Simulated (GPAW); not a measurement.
**H-GeGe-H chair monolayer: work function by functional and basis**

Aim: the work function of both faces of H-GeGe-H chair monolayer, and its spread over functionals and bases. Where a layer proves gapped, the work function hangs on where the smearing puts the Fermi level, and the band edges take its place.

Calculated with GPAW 26.7.0; GPAW, PAW setups; layer in a repeated cell with vacuum, relaxation of atoms and in-plane cell, in the first sound run; inputs show where later runs differ.

## 1. The structure

The cell holds 4 atoms: 2 H and 2 Ge. Cell: a = 3.960 Å, b = 3.960 Å, c = 17.820 Å, α = 90.0°, β = 90.0°, γ = 120.0°. Vacuum lies along c.

Structure file:

```cif
data_structure
_symmetry_space_group_name_H-M 'P 1'
_symmetry_Int_Tables_number 1
_cell_length_a 3.9600
_cell_length_b 3.9600
_cell_length_c 17.8200
_cell_angle_alpha 90.000
_cell_angle_beta 90.000
_cell_angle_gamma 120.000
_cell_volume 242.01
loop_
_atom_site_label
_atom_site_type_symbol
_atom_site_fract_x
_atom_site_fract_y
_atom_site_fract_z
_atom_site_occupancy
H1 H 0.66667 0.33333 0.39282 1
Ge2 Ge 0.66667 0.33333 0.47755 1
Ge3 Ge 0.33333 0.66667 0.52245 1
H4 H 0.33333 0.66667 0.60718 1
```

## 2. Relaxation

The atoms are relaxed first, since the surface dipole, and with it the work function, follows the positions of the outer layers.

run.py reads:

```python
import json
import numpy as np
from ase import Atoms
from ase.filters import FrechetCellFilter
from ase.optimize import BFGS
from gpaw import GPAW, PW

slab = Atoms(
    ['H', 'Ge', 'Ge', 'H'],
    positions=[
        [1.98000, 1.14315, 7.00000],
        [1.98000, 1.14315, 8.51000],
        [-0.00000, 2.28631, 9.31000],
        [-0.00000, 2.28631, 10.82000]],
    cell=[[3.96, 0.0, 0.0], [-1.98, 3.42946, 0.0], [0.0, 0.0, 17.82]],
    pbc=[True, True, True])

slab.calc = GPAW(mode=PW(600), xc='PBE', kpts={'size': (9, 9, 1), 'gamma': True},
                 occupations={'name': 'fermi-dirac', 'width': 0.05}, nbands='200%',
                 convergence={'density': 1e-05}, maxiter=200,
                 symmetry={'tolerance': 1e-3}, txt='slab.txt')
result = {}
# The in-plane cell is free; stress needs a cell that repeats along all three vectors
path = []
opt = BFGS(FrechetCellFilter(slab, mask=[1, 1, 0, 0, 0, 1]), maxstep=0.2)
opt.attach(lambda: path.append((slab.get_potential_energy(), slab.positions.tolist(), slab.get_forces().tolist())))
result['relaxed'] = bool(opt.run(fmax=0.02, steps=45))
result['path'] = path
result['cell'] = slab.cell.tolist()
print('in-plane lattice', slab.cell.cellpar().round(4)[[0, 1, 5]])
energy = slab.get_potential_energy()
fermi = slab.calc.get_fermi_level()
v = slab.calc.get_electrostatic_potential().mean((0, 1)) - fermi
n = slab.calc.get_pseudo_density().mean((0, 1))
L = slab.cell[2, 2]
z = np.arange(len(v)) * L / len(v)
low, high = slab.positions[:, 2].min(), slab.positions[:, 2].max()
below, above = np.interp([low - 4.8, high + 4.8], z, v)
slopes = [np.interp(x, z, np.gradient(v, z)) for x in (low - 4.8, high + 4.8)]
eps = np.array([[slab.calc.get_eigenvalues(k, s) for k in range(len(slab.calc.get_ibz_k_points()))]
                for s in range(slab.calc.get_number_of_spins())]) - fermi
top, bottom = eps[eps < 0].max(), eps[eps > 0].min()
dipole = slab.get_dipole_moment()[2]
print(f'energy {energy:.4f} eV, Fermi level {fermi:.4f} eV, dipole {dipole:.5f} e A')
print(f'potential 4.8 A off the faces, from the Fermi level: lower {below:.4f} eV, upper {above:.4f} eV')
print(f'slope of the potential there: lower {slopes[0]:.5f}, upper {slopes[1]:.5f} eV/A')
print(f'nearest levels on the mesh: {top:.4f} and {bottom:.4f} eV')
print('magnetic moment', round(slab.get_magnetic_moment(), 3))
result.update(energy=energy, fermi=fermi, dipole=dipole, below=below, above=above, slopes=slopes, edges=[top, bottom],
              z=z.tolist(), v=v.tolist(), n=n.tolist(), positions=slab.positions.tolist(),
              forces=slab.get_forces(apply_constraint=False).tolist(), moments=slab.get_magnetic_moments().tolist())
json.dump(result, open('result.json', 'w'))
```

Started as:

```console
$ OMP_NUM_THREADS=1 OPENBLAS_NUM_THREADS=1 python run.py
```

The program printed:

```text
Step          Energy          fmax
BFGS:    0      -15.261288        0.947339
BFGS:    1      -15.298016        0.411066
BFGS:    2      -15.313950        0.374501
BFGS:    3      -15.321207        0.335329
BFGS:    4      -15.334021        0.302274
BFGS:    5      -15.342181        0.245438
BFGS:    6      -15.345929        0.157445
BFGS:    7      -15.346938        0.088845
BFGS:    8      -15.347762        0.133595
BFGS:    9      -15.349064        0.145706
BFGS:   10      -15.350119        0.091644
BFGS:   11      -15.350512        0.023751
BFGS:   12      -15.350554        0.003479
in-plane lattice [  4.0748   4.0748 120.    ]
energy -15.3506 eV, Fermi level -2.4953 eV, dipole 0.00111 e A
potential 4.8 A off the faces, from the Fermi level: lower 4.4407 eV, upper 4.4407 eV
slope of the potential there: lower -0.00026, upper 0.00026 eV/A
nearest levels on the mesh: -0.5293 and 0.4938 eV
magnetic moment 0.0
```

Wall time 2.7 min (1 thread of Arm Neoverse V2, shared host); peak memory 0.32 GiB.

This step gave:

| Property | Result |
| --- | --- |
| dipole along the normal | 0.001107 e·Å |
| levels nearest the Fermi level on the mesh | -0.5293, 0.4938 eV from the Fermi level |

Table of electrostatic potential energy of an electron (without an applied field's), less the Fermi level, planar mean by z:

```csv
z (Å),"electrostatic potential energy of an electron (without an applied field's), less the Fermi level, planar mean (eV)"
0.0,4.44
0.5,4.44
1.0,4.44
1.5,4.44
2.0,4.44
2.5,4.44
3.0,4.44
3.5,4.44
4.0,4.44
4.5,4.44
5.0,4.43
5.5,4.41
6.0,4.30
6.5,3.79
7.0,2.35
7.5,2.10
8.0,-2.86
8.5,-12.2
9.0,-13.3
9.5,-9.26
10.0,-0.334
10.5,2.56
11.0,2.81
11.5,4.06
12.0,4.36
12.5,4.42
13.0,4.44
13.5,4.44
14.0,4.44
14.5,4.44
15.0,4.44
15.5,4.44
16.0,4.44
16.5,4.44
17.0,4.44
17.5,4.44
```

The pseudo valence density, planar mean oscillates, so the rows of the table below give means over windows of 1 Å about each position, cut where the curve ends. Its maxima inside the range that stand out by 2 % of the span (Å: e/Å³): 8.1: 0.209, 9.0: 0.321, 9.7: 0.209. Its minima: 8.5: 0.121, 9.3: 0.121.

The pseudo valence density, planar mean by z; means over each step:

```csv
z (Å),"pseudo valence density, planar mean (e/Å³)"
4,2.4e-5
5,5.1e-4
6,0.0107
7,0.0820
8,0.159
9,0.217
10,0.152
11,0.0678
12,0.00625
13,3.0e-4
14,1.4e-5
```

The relaxation lowered the energy of the cell by 0.0893 eV (energies extrapolated to zero smearing; the optimiser's log prints free energies). The largest force left on a free atom is 0.0035 eV/Å.

## 3. The slab's potential

The work function is the vacuum plateau of the electrostatic potential less the Fermi level; a dipole layer lets the two faces have plateaus of their own.

This step: GPAW, PAW setups; slab in vacuum (GPAW 26.7.0).

The cell differs from the one that the last finished run ended in (c 17.820 → 17.862 Å).

run.py, as its differences from that of step 2:

```diff
@@ -3,4 +3,2 @@
 from ase import Atoms
-from ase.filters import FrechetCellFilter
-from ase.optimize import BFGS
 from gpaw import GPAW, PW
@@ -10,22 +8,15 @@
     positions=[
-        [1.98000, 1.14315, 7.00000],
-        [1.98000, 1.14315, 8.51000],
-        [-0.00000, 2.28631, 9.31000],
-        [-0.00000, 2.28631, 10.82000]],
-    cell=[[3.96, 0.0, 0.0], [-1.98, 3.42946, 0.0], [0.0, 0.0, 17.82]],
-    pbc=[True, True, True])
+        [2.03738, 1.17628, 7.00000],
+        [2.03738, 1.17628, 8.56375],
+        [0.00000, 2.35256, 9.29787],
+        [0.00000, 2.35256, 10.86161]],
+    cell=[[4.07475, -0.0, 0.0], [-2.03738, 3.52884, 0.0], [0.0, 0.0, 17.8616]],
+    pbc=[True, True, False])
 
-slab.calc = GPAW(mode=PW(600), xc='PBE', kpts={'size': (9, 9, 1), 'gamma': True},
+slab.calc = GPAW(mode=PW(500), xc='PBE', kpts={'size': (9, 9, 1), 'gamma': True},
                  occupations={'name': 'fermi-dirac', 'width': 0.05}, nbands='200%',
                  convergence={'density': 1e-05}, maxiter=200,
+                 poissonsolver={'dipolelayer': 'xy'},
                  symmetry={'tolerance': 1e-3}, txt='slab.txt')
 result = {}
-# The in-plane cell is free; stress needs a cell that repeats along all three vectors
-path = []
-opt = BFGS(FrechetCellFilter(slab, mask=[1, 1, 0, 0, 0, 1]), maxstep=0.2)
-opt.attach(lambda: path.append((slab.get_potential_energy(), slab.positions.tolist(), slab.get_forces().tolist())))
-result['relaxed'] = bool(opt.run(fmax=0.02, steps=45))
-result['path'] = path
-result['cell'] = slab.cell.tolist()
-print('in-plane lattice', slab.cell.cellpar().round(4)[[0, 1, 5]])
 energy = slab.get_potential_energy()
```

The program printed:

```text
energy -15.3379 eV, Fermi level -2.4989 eV, dipole 0.00125 e A
potential 4.8 A off the faces, from the Fermi level: lower 4.4407 eV, upper 4.4389 eV
slope of the potential there: lower -0.00027, upper 0.00027 eV/A
nearest levels on the mesh: -0.5296 and 0.4941 eV
magnetic moment 0.0
```

The job ended after 16 s (1 thread; peak memory 0.23 GiB).

Numbers from this step:

* dipole along the normal: 0.001249 e·Å
* levels nearest the Fermi level on the mesh: -0.5296, 0.4941 eV from the Fermi level
* upper work function: 4.439 eV
* lower work function: 4.441 eV
* upper ionisation energy: 4.968 eV

Electrostatic potential energy of an electron (without an applied field's), less the Fermi level, planar mean against z:

```csv
z (Å),"electrostatic potential energy of an electron (without an applied field's), less the Fermi level, planar mean (eV)"
0.0,4.44
0.5,4.44
1.0,4.44
1.5,4.44
2.0,4.44
2.5,4.44
3.0,4.44
3.5,4.44
4.0,4.44
4.5,4.44
5.0,4.43
5.5,4.41
6.0,4.31
6.5,3.83
7.0,2.37
7.5,2.18
8.0,-2.50
8.5,-11.9
9.0,-13.3
9.5,-9.67
10.0,-0.596
10.5,2.54
11.0,2.73
11.5,4.04
12.0,4.35
12.5,4.42
13.0,4.43
13.5,4.44
14.0,4.44
14.5,4.44
15.0,4.44
15.5,4.44
16.0,4.44
16.5,4.44
17.0,4.44
17.5,4.44
```

The pseudo valence density, planar mean by z:

z (Å), pseudo valence density, planar mean (e/Å³) and a bar from the least value:
```
     0.00      0.000 
     0.56      0.000 
     0.93      0.000 
     1.49      0.000 
     1.86      0.000 
     2.42      0.000 
     2.79      0.000 
     3.35      0.000 
     3.91      0.000 
     4.28      0.000 
     4.84      0.000 
     5.21      0.001 
     5.77      0.003 
     6.14      0.010 #
     6.70      0.052 ######
     7.26      0.101 ############
     7.63      0.116 ##############
     8.19      0.207 #########################
     8.56      0.129 ###############
     9.12      0.250 ##############################
     9.49      0.152 ##################
    10.05      0.146 #################
    10.42      0.104 ############
    10.98      0.079 ##########
    11.54      0.018 ##
    11.91      0.006 #
    12.47      0.001 
    12.84      0.000 
    13.40      0.000 
    13.77      0.000 
    14.33      0.000 
    14.88      0.000 
    15.26      0.000 
    15.81      0.000 
    16.19      0.000 
    16.75      0.000 
    17.12      0.000 
    17.68      0.000
```

The layer is gapped, so the Fermi level lies somewhere inside the gap, set by smearing and numerics, and these work functions are no property of the material; the band edges below the vacuum level are. The potential is flat to 2.7e-4 eV/Å where it is read, so the vacuum is wide enough.

## 4. Self-consistent run: xc = "vdW-DF2"

The same geometry under vdW-DF2, to see how far the functional moves the levels against the vacuum (the van der Waals functionals take revPBE setups).

run.py, as its differences from that of step 3:

```diff
@@ -15,3 +15,3 @@
 
-slab.calc = GPAW(mode=PW(500), xc='PBE', kpts={'size': (9, 9, 1), 'gamma': True},
+slab.calc = GPAW(mode=PW(500), xc='vdW-DF2', kpts={'size': (9, 9, 1), 'gamma': True},
                  occupations={'name': 'fermi-dirac', 'width': 0.05}, nbands='200%',
```

The program printed:

```text
energy -140.4700 eV, Fermi level -3.0505 eV, dipole 0.00125 e A
potential 4.8 A off the faces, from the Fermi level: lower 5.0889 eV, upper 5.0872 eV
slope of the potential there: lower -0.00149, upper 0.00149 eV/A
nearest levels on the mesh: -0.2652 and 0.2431 eV
magnetic moment 0.0
```

It took 47 s on 1 thread; peak memory 0.5 GiB.

Numbers from this step:

* dipole along the normal: 0.001245 e·Å
* levels nearest the Fermi level on the mesh: -0.2652, 0.2431 eV from the Fermi level
* upper work function: 5.087 eV
* lower work function: 5.089 eV
* upper ionisation energy: 5.352 eV

Table of electrostatic potential energy of an electron (without an applied field's), less the Fermi level, planar mean by z:

z (Å), electrostatic potential energy of an electron (without an applied field's), less the Fermi level, planar mean (eV) and a bar from the least value:
```
        0        5.1 ##############################
        1        5.1 ##############################
        2        5.1 ##############################
        3        5.1 ##############################
        4        5.1 ##############################
        5        5.1 ##############################
        6        4.9 ##############################
        7        2.8 ##########################
        8       -2.3 ##################
        9      -13.0 
       10       -0.4 #####################
       11        3.2 ###########################
       12        5.0 ##############################
       13        5.1 ##############################
       14        5.1 ##############################
       15        5.1 ##############################
       16        5.1 ##############################
       17        5.1 ##############################
```

The pseudo valence density, planar mean oscillates, so the rows of the table below give means over windows of 0.5 Å about each position, cut where the curve ends. Its maxima inside the range that stand out by 2 % of the span (Å: e/Å³): 8.19: 0.205, 8.93: 0.346, 9.68: 0.205. Its minima: 8.56: 0.130, 9.30: 0.130.

Pseudo valence density, planar mean against z; means over each step:

```csv
z (Å),"pseudo valence density, planar mean (e/Å³)"
4.0,2.7e-5
4.5,1.0e-4
5.0,4.2e-4
5.5,0.00186
6.0,0.00856
6.5,0.0350
7.0,0.0888
7.5,0.110
8.0,0.173
8.5,0.170
9.0,0.270
9.5,0.168
10.0,0.156
10.5,0.103
11.0,0.0752
11.5,0.0243
12.0,0.00553
12.5,0.00124
13.0,2.9e-4
13.5,6.8e-5
14.0,2.0e-5
```

Force by atom:

```csv
atom,x (eV/Å),y (eV/Å),z (eV/Å),size
H1,0.000,0.000,-0.144,0.144
Ge2,0.000,0.000,-0.116,0.116
Ge3,0.000,0.000,0.116,0.116
H4,0.000,0.000,0.144,0.144
```

The highest filled level lies 0.265 eV under the Fermi level, so the ionisation energy from the upper face is 5.087 + 0.265 = 5.352 eV, against 4.968 eV in the base run. The gap on the mesh falls from 1.02 to 0.508 eV, more than a change of this kind should bring; an empty state of the vacuum under the conduction band is the likely cause.

## 5. OptPBE vdW: xc = "optPBE-vdW"

The same geometry under optPBE-vdW, to see how far the functional moves the levels against the vacuum (the van der Waals functionals take revPBE setups).

run.py, as its differences from that of step 4:

```diff
@@ -15,3 +15,3 @@
 
-slab.calc = GPAW(mode=PW(500), xc='vdW-DF2', kpts={'size': (9, 9, 1), 'gamma': True},
+slab.calc = GPAW(mode=PW(500), xc='optPBE-vdW', kpts={'size': (9, 9, 1), 'gamma': True},
                  occupations={'name': 'fermi-dirac', 'width': 0.05}, nbands='200%',
```

The program printed:

```text
energy -38.1668 eV, Fermi level -2.6880 eV, dipole 0.00125 e A
potential 4.8 A off the faces, from the Fermi level: lower 4.6771 eV, upper 4.6753 eV
slope of the potential there: lower -0.00027, upper 0.00027 eV/A
nearest levels on the mesh: -0.5046 and 0.4691 eV
magnetic moment 0.0
```

Wall time 26 s (1 thread); peak memory 0.5 GiB.

Numbers from this step:

```yaml
levels_nearest_the_fermi_level_on_the_mesh: -0.5046, 0.4691 eV from the Fermi level
upper_work_function: 4.675 eV
lower_work_function: 4.677 eV
upper_ionisation_energy: 5.180 eV
```

Electrostatic potential energy of an electron (without an applied field's), less the Fermi level, planar mean against z:

```csv
z (Å),"electrostatic potential energy of an electron (without an applied field's), less the Fermi level, planar mean (eV)"
0,4.68
1,4.68
2,4.68
3,4.68
4,4.68
5,4.67
6,4.53
7,2.51
8,-2.49
9,-13.2
10,-0.581
11,2.89
12,4.58
13,4.67
14,4.67
15,4.68
16,4.68
17,4.68
```

The highest filled level lies 0.505 eV under the Fermi level, so the ionisation energy from the upper face is 4.675 + 0.505 = 5.180 eV, against 4.968 eV in the base run.

## 6. Self-consistent run: xc = "RPBE"

The same geometry under RPBE, to see how far the functional moves the levels against the vacuum.

run.py, as its differences from that of step 5:

```diff
@@ -15,3 +15,3 @@
 
-slab.calc = GPAW(mode=PW(500), xc='optPBE-vdW', kpts={'size': (9, 9, 1), 'gamma': True},
+slab.calc = GPAW(mode=PW(500), xc='RPBE', kpts={'size': (9, 9, 1), 'gamma': True},
                  occupations={'name': 'fermi-dirac', 'width': 0.05}, nbands='200%',
```

The program printed:

```text
energy -14.6502 eV, Fermi level -2.4029 eV, dipole 0.00124 e A
potential 4.8 A off the faces, from the Fermi level: lower 4.3575 eV, upper 4.3557 eV
slope of the potential there: lower -0.00027, upper 0.00027 eV/A
nearest levels on the mesh: -0.5661 and 0.5306 eV
magnetic moment 0.0
```

Wall time 16 s (1 thread); peak memory 0.23 GiB.

Numbers from this step:

- dipole along the normal: 0.001244 e·Å
- levels nearest the Fermi level on the mesh: -0.5661, 0.5306 eV from the Fermi level
- upper work function: 4.356 eV
- lower work function: 4.357 eV
- upper ionisation energy: 4.922 eV

Electrostatic potential energy of an electron (without an applied field's), less the Fermi level, planar mean against z:

z (Å), electrostatic potential energy of an electron (without an applied field's), less the Fermi level, planar mean (eV) and a bar from the least value:
```
      0.0        4.4 ##############################
      0.5        4.4 ##############################
      1.0        4.4 ##############################
      1.5        4.4 ##############################
      2.0        4.4 ##############################
      2.5        4.4 ##############################
      3.0        4.4 ##############################
      3.5        4.4 ##############################
      4.0        4.4 ##############################
      4.5        4.4 ##############################
      5.0        4.3 ##############################
      5.5        4.3 ##############################
      6.0        4.2 ##############################
      6.5        3.7 #############################
      7.0        2.3 ##########################
      7.5        2.0 ##########################
      8.0       -2.7 ##################
      8.5      -12.1 ##
      9.0      -13.4 
      9.5       -9.8 ######
     10.0       -0.7 #####################
     10.5        2.4 ###########################
     11.0        2.6 ###########################
     11.5        3.9 #############################
     12.0        4.3 ##############################
     12.5        4.3 ##############################
     13.0        4.4 ##############################
     13.5        4.4 ##############################
     14.0        4.4 ##############################
     14.5        4.4 ##############################
     15.0        4.4 ##############################
     15.5        4.4 ##############################
     16.0        4.4 ##############################
     16.5        4.4 ##############################
     17.0        4.4 ##############################
     17.5        4.4 ##############################
```

The highest filled level lies 0.566 eV under the Fermi level, so the ionisation energy from the upper face is 4.356 + 0.566 = 4.922 eV, against 4.968 eV in the base run.

## 7. Self-consistent run: xc = "LDA"

The same geometry under LDA, to see how far the functional moves the levels against the vacuum.

run.py, as its differences from that of step 6:

```diff
@@ -15,3 +15,3 @@
 
-slab.calc = GPAW(mode=PW(500), xc='RPBE', kpts={'size': (9, 9, 1), 'gamma': True},
+slab.calc = GPAW(mode=PW(500), xc='LDA', kpts={'size': (9, 9, 1), 'gamma': True},
                  occupations={'name': 'fermi-dirac', 'width': 0.05}, nbands='200%',
```

The program printed:

```text
energy -16.6381 eV, Fermi level -2.7393 eV, dipole 0.00126 e A
potential 4.8 A off the faces, from the Fermi level: lower 4.6503 eV, upper 4.6485 eV
slope of the potential there: lower -0.00027, upper 0.00027 eV/A
nearest levels on the mesh: -0.4590 and 0.4236 eV
magnetic moment 0.0
```

Run time: 14 s. Hardware: 1 thread; peak memory 0.21 GiB.

Numbers from this step:

* dipole along the normal: 0.001262 e·Å
* levels nearest the Fermi level on the mesh: -0.4590, 0.4236 eV from the Fermi level
* upper work function: 4.648 eV
* lower work function: 4.650 eV
* upper ionisation energy: 5.108 eV

The highest filled level lies 0.459 eV under the Fermi level, so the ionisation energy from the upper face is 4.648 + 0.459 = 5.108 eV, against 4.968 eV in the base run.

(Continued in part 2 of 2.)

[Logs are printed without paths, hosts, clocks, repeated set-up lines and the standing remarks that a program may print on its own settings, such as how far it seeks lower states.]

[Hosts, paths, dates, database ids (printed as entryN), source tags and the programs' standing remarks are cut or masked in the printed files.]
